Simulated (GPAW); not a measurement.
# Work function of CrGe2N4 monolayer at several levels, part 2 of 2

How far do functional and basis move the work function of CrGe2N4 monolayer?

GPAW 26.7.0; GPAW, PAW setups; layer in a repeated cell with vacuum, relaxation of atoms and in-plane cell (the session's first sound run).

So far, upper work function (eV): step 3 (plane waves, PBE) 5.86; step 4 (self-consistent run: xc = "RPBE") 5.71; step 5 (OptPBE vdW: xc = "optPBE-vdW", GPAW, PAW setups, GPAW) 6.18; step 6 (self-consistent run: xc = "vdW-DF2", GPAW, PAW setups, GPAW) 6.45.

## (7) Self-consistent run: xc = "revPBE"

Level of this step: GPAW, PAW setups; slab in vacuum (GPAW).

The same geometry under revPBE, to see how far the functional moves the levels against the vacuum.

Input file run.py:

```python
import json
import numpy as np
from ase import Atoms
from gpaw import GPAW, PW

slab = Atoms(
    ['N', 'Ge', 'N', 'Cr', 'N', 'Ge', 'N'],
    positions=[
        [0.00000, -0.00000, 8.00000],
        [-0.00000, 1.69131, 8.70904],
        [0.00000, 1.69131, 10.60282],
        [-0.00000, 0.00000, 11.73759],
        [0.00000, 1.69131, 12.87236],
        [0.00000, 1.69131, 14.76615],
        [0.00000, 0.00000, 15.47519]],
    cell=[[2.92943, -0.0, 0.0], [-1.46471, 2.53696, 0.0], [0.0, 0.0, 23.4752]],
    pbc=[True, True, False])

slab.calc = GPAW(mode=PW(500), xc='revPBE', kpts={'size': (12, 12, 1), 'gamma': True},
                 occupations={'name': 'fermi-dirac', 'width': 0.05}, nbands='200%',
                 convergence={'density': 1e-05}, maxiter=200,
                 poissonsolver={'dipolelayer': 'xy'},
                 symmetry={'tolerance': 1e-3}, txt='slab.txt')
result = {}
energy = slab.get_potential_energy()
fermi = slab.calc.get_fermi_level()
v = slab.calc.get_electrostatic_potential().mean((0, 1)) - fermi
n = slab.calc.get_pseudo_density().mean((0, 1))
L = slab.cell[2, 2]
z = np.arange(len(v)) * L / len(v)
low, high = slab.positions[:, 2].min(), slab.positions[:, 2].max()
below, above = np.interp([low - 5.8, high + 5.8], z, v)
slopes = [np.interp(x, z, np.gradient(v, z)) for x in (low - 5.8, high + 5.8)]
eps = np.array([[slab.calc.get_eigenvalues(k, s) for k in range(len(slab.calc.get_ibz_k_points()))]
                for s in range(slab.calc.get_number_of_spins())]) - fermi
top, bottom = eps[eps < 0].max(), eps[eps > 0].min()
dipole = slab.get_dipole_moment()[2]
print(f'energy {energy:.4f} eV, Fermi level {fermi:.4f} eV, dipole {dipole:.5f} e A')
print(f'potential 5.8 A off the faces, from the Fermi level: lower {below:.4f} eV, upper {above:.4f} eV')
print(f'slope of the potential there: lower {slopes[0]:.5f}, upper {slopes[1]:.5f} eV/A')
print(f'nearest levels on the mesh: {top:.4f} and {bottom:.4f} eV')
print('magnetic moment', round(slab.get_magnetic_moment(), 3))
result.update(energy=energy, fermi=fermi, dipole=dipole, below=below, above=above, slopes=slopes, edges=[top, bottom],
              z=z.tolist(), v=v.tolist(), n=n.tolist(), positions=slab.positions.tolist(),
              forces=slab.get_forces(apply_constraint=False).tolist(), moments=slab.get_magnetic_moments().tolist())
json.dump(result, open('result.json', 'w'))
```

Command:

```
> OMP_NUM_THREADS=1 OPENBLAS_NUM_THREADS=1 python run.py
```

What it wrote:

```text
energy -47.2998 eV, Fermi level 0.5021 eV, dipole 0.00135 e A
potential 5.8 A off the faces, from the Fermi level: lower 5.7149 eV, upper 5.7213 eV
slope of the potential there: lower -0.00097, upper 0.00097 eV/A
nearest levels on the mesh: -0.1702 and 0.1258 eV
magnetic moment 0.0
```

Run time: 43 s. Hardware: 1 thread of AMD EPYC 7B13 (Zen 3), shared host; peak memory 0.25 GiB.

Numbers from this step:

```yaml
dipole_along_the_normal: 0.001350 e·Å
levels_nearest_the_fermi_level_on_the_mesh: -0.1702, 0.1258 eV from the Fermi level
upper_work_function: 5.721 eV
lower_work_function: 5.715 eV
```

The upper face's work function is 5.721 eV, against 5.861 eV in the first plane-wave PBE run at this geometry.

## (8) Self-consistent run: xc = "LDA"

The same geometry under LDA, to see how far the functional moves the levels against the vacuum.

run.py: that of step 7 with these lines changed.

```diff
@@ -18,3 +18,3 @@
 
-slab.calc = GPAW(mode=PW(500), xc='revPBE', kpts={'size': (12, 12, 1), 'gamma': True},
+slab.calc = GPAW(mode=PW(500), xc='LDA', kpts={'size': (12, 12, 1), 'gamma': True},
                  occupations={'name': 'fermi-dirac', 'width': 0.05}, nbands='200%',
```

What it wrote:

```text
energy -56.1988 eV, Fermi level 0.0382 eV, dipole 0.00137 e A
potential 5.8 A off the faces, from the Fermi level: lower 6.2107 eV, upper 6.2172 eV
slope of the potential there: lower -0.00101, upper 0.00101 eV/A
nearest levels on the mesh: -0.1806 and 0.1317 eV
magnetic moment 0.0
```

Run time: 42 s. Hardware: 1 thread; peak memory 0.25 GiB.

Numbers from this step:

```
dipole along the normal                    : 0.001374 e·Å
levels nearest the Fermi level on the mesh : -0.1806, 0.1317 eV from the Fermi level
upper work function                        : 6.217 eV
lower work function                        : 6.211 eV
```

The upper face's work function is 6.217 eV, against 5.861 eV in the first plane-wave PBE run at this geometry.

## (9) Real-space grid: mode = "fd"

A real-space grid is a second complete basis, so it checks the plane-wave result.

run.py: that of step 8 with these lines changed.

```diff
@@ -3,3 +3,3 @@
 from ase import Atoms
-from gpaw import GPAW, PW
+from gpaw import GPAW
 
@@ -18,3 +18,3 @@
 
-slab.calc = GPAW(mode=PW(500), xc='LDA', kpts={'size': (12, 12, 1), 'gamma': True},
+slab.calc = GPAW(mode='fd', h=0.18, xc='PBE', kpts={'size': (12, 12, 1), 'gamma': True},
                  occupations={'name': 'fermi-dirac', 'width': 0.05}, nbands='200%',
```

What it wrote:

```text
energy -52.3123 eV, Fermi level -5.9045 eV, dipole -0.00024 e A
potential 5.8 A off the faces, from the Fermi level: lower 5.9013 eV, upper 5.9077 eV
slope of the potential there: lower -0.00000, upper 0.00000 eV/A
nearest levels on the mesh: -0.1667 and 0.1245 eV
magnetic moment 0.0
```

Wall time 4.9 min (1 thread); peak memory 0.71 GiB.

Numbers from this step:

* dipole along the normal: -2.37e-4 e·Å
* levels nearest the Fermi level on the mesh: -0.1667, 0.1245 eV from the Fermi level
* upper work function: 5.908 eV
* lower work function: 5.901 eV

The upper face's work function is 5.908 eV, against 5.861 eV in the first plane-wave PBE run at this geometry.

## (10) Atomic orbitals: mode = "lcao"

Atom-centred orbitals end a few angstrom from the surface, which tests how much the density's tail matters.

run.py: that of step 9 with these lines changed.

```diff
@@ -18,4 +18,4 @@
 
-slab.calc = GPAW(mode='fd', h=0.18, xc='PBE', kpts={'size': (12, 12, 1), 'gamma': True},
-                 occupations={'name': 'fermi-dirac', 'width': 0.05}, nbands='200%',
+slab.calc = GPAW(mode='lcao', basis='dzp', h=0.18, xc='PBE', kpts={'size': (12, 12, 1), 'gamma': True},
+                 occupations={'name': 'fermi-dirac', 'width': 0.05}, nbands='120%',
                  convergence={'density': 1e-05}, maxiter=200,
```

What it wrote:

```text
energy -49.1494 eV, Fermi level -5.8796 eV, dipole -0.00024 e A
potential 5.8 A off the faces, from the Fermi level: lower 5.8764 eV, upper 5.8828 eV
slope of the potential there: lower 0.00000, upper 0.00000 eV/A
nearest levels on the mesh: -0.1476 and 0.1115 eV
magnetic moment 0.0
```

The job ended after 3.8 min (1 thread; peak memory 0.31 GiB).

This step gave:

| Item | Value |
| --- | --- |
| dipole along the normal | -2.38e-4 e·Å |
| levels nearest the Fermi level on the mesh | -0.1476, 0.1115 eV from the Fermi level |
| upper work function | 5.883 eV |
| lower work function | 5.876 eV |

The upper face's work function is 5.883 eV, against 5.861 eV in the first plane-wave PBE run at this geometry.

## (11) Cost and result by level

Times are for 1 thread of AMD EPYC 7B13 (Zen 3), shared host. The runs compared:

| no. | run | upper work function (eV) | lower work function (eV) | time | memory (GiB) |
| --- | --- | --- | --- | --- | --- |
| 1 | pw | 5.861 | 5.855 | 42 s | 0.25 |
| 2 | RPBE | 5.713 | 5.707 | 43 s | 0.25 |
| 3 | optPBE vdW | 6.175 | 6.169 | 52 s | 0.42 |
| 4 | vdW DF2 | 6.454 | 6.448 | 51 s | 0.42 |
| 5 | revPBE | 5.721 | 5.715 | 43 s | 0.25 |
| 6 | LDA | 6.217 | 6.211 | 42 s | 0.25 |
| 7 | fd | 5.908 | 5.901 | 4.9 min | 0.71 |
| 8 | lcao | 5.883 | 5.876 | 3.8 min | 0.31 |

## (12) Side by side

Results and costs are gathered.

This step: comparison of work functions, dipole and cost (GPAW 26.7.0).

Ladder, by row:

| step | code | work function, upper (eV) | work function, lower (eV) | dipole (e Å) | wall time (s) | peak memory (GiB) | threads |
| --- | --- | --- | --- | --- | --- | --- | --- |
| pw | GPAW | 5.861 | 5.855 | 0.001355 | 41.86 | 0.25 | 1 |
| RPBE | GPAW | 5.713 | 5.707 | 0.001348 | 42.67 | 0.25 | 1 |
| optPBE-vdW | GPAW | 6.175 | 6.169 | 0.00135 | 52.38 | 0.42 | 1 |
| vdW-DF2 | GPAW | 6.454 | 6.448 | 0.001351 | 51.37 | 0.42 | 1 |
| revPBE | GPAW | 5.721 | 5.715 | 0.00135 | 42.57 | 0.25 | 1 |
| LDA | GPAW | 6.217 | 6.211 | 0.001374 | 42.06 | 0.25 | 1 |
| fd | GPAW | 5.908 | 5.901 | -2.37e-4 | 295.3 | 0.71 | 1 |
| lcao | GPAW | 5.883 | 5.876 | -2.38e-4 | 230.8 | 0.31 | 1 |

## (13) A changed run

One more run, with changed settings.

This step: GPAW, PAW setups; slab in vacuum (GPAW 26.7.0).

run.py: that of step 10 with these lines changed.

```diff
@@ -18,5 +18,5 @@
 
-slab.calc = GPAW(mode='lcao', basis='dzp', h=0.18, xc='PBE', kpts={'size': (12, 12, 1), 'gamma': True},
-                 occupations={'name': 'fermi-dirac', 'width': 0.05}, nbands='120%',
-                 convergence={'density': 1e-05}, maxiter=200,
+slab.calc = GPAW(mode='fd', h=0.4, xc='PBE', kpts={'size': (12, 12, 1), 'gamma': True},
+                 occupations={'name': 'fermi-dirac', 'width': 0.05}, nbands='200%',
+                 convergence={'density': 1e-05}, maxiter=75,
                  poissonsolver={'dipolelayer': 'xy'},
```

What it wrote:

```text
energy -80.1712 eV, Fermi level -2.8324 eV, dipole -0.00037 e A
potential 5.8 A off the faces, from the Fermi level: lower 2.8279 eV, upper 2.8369 eV
slope of the potential there: lower -0.00000, upper 0.00000 eV/A
nearest levels on the mesh: -0.0272 and 0.0039 eV
magnetic moment 0.0
```

Run time: 86 s. Hardware: 1 thread; peak memory 0.19 GiB.

The run finished. A setting was moved off its sound value on purpose, so it serves as a test and not as the result.

The fault put into the input: a grid far too coarse (mode = "fd" and h = 0.4).

The two runs compared:

| quantity | this run | sound run | difference |
| --- | --- | --- | --- |
| upper work function (eV) | 2.8369 | 5.8611 | -3.02 |
| lower work function (eV) | 2.8279 | 5.8547 | -3.03 |

The two runs differ clearly in the lower work function: 2.83 eV against 5.85 eV.

## (14) Results

- work function, upper and lower face: 5.861 and 5.855 eV
- dipole along the normal: 0.0014 e Å, near the numerical noise

**Reading.** With plane waves and PBE the work function is 5.86 eV on the upper face and 5.85 eV on the lower. Over the sound runs of the table the upper face's work function spans 5.713 (RPBE) to 6.454 eV (vdW-DF2). The small printed dipole stands for a step of -33 meV from the lower to the upper face, and the probes find 6.4 meV; values this small are near the numerical noise of both. The runs had no spin polarisation, so a magnetic state, which thin layers of d-metal atoms can have, wasn't tested. The layer's cell and atoms come from the relaxation; spin-orbit coupling and temperature are left out.

[Logs are printed without paths, hosts, clocks, repeated set-up lines and the standing remarks that a program may print on its own settings, such as how far it seeks lower states.]

[Hosts, paths, dates, database ids (printed as entryN), source tags and the programs' standing remarks are cut or masked in the printed files.]
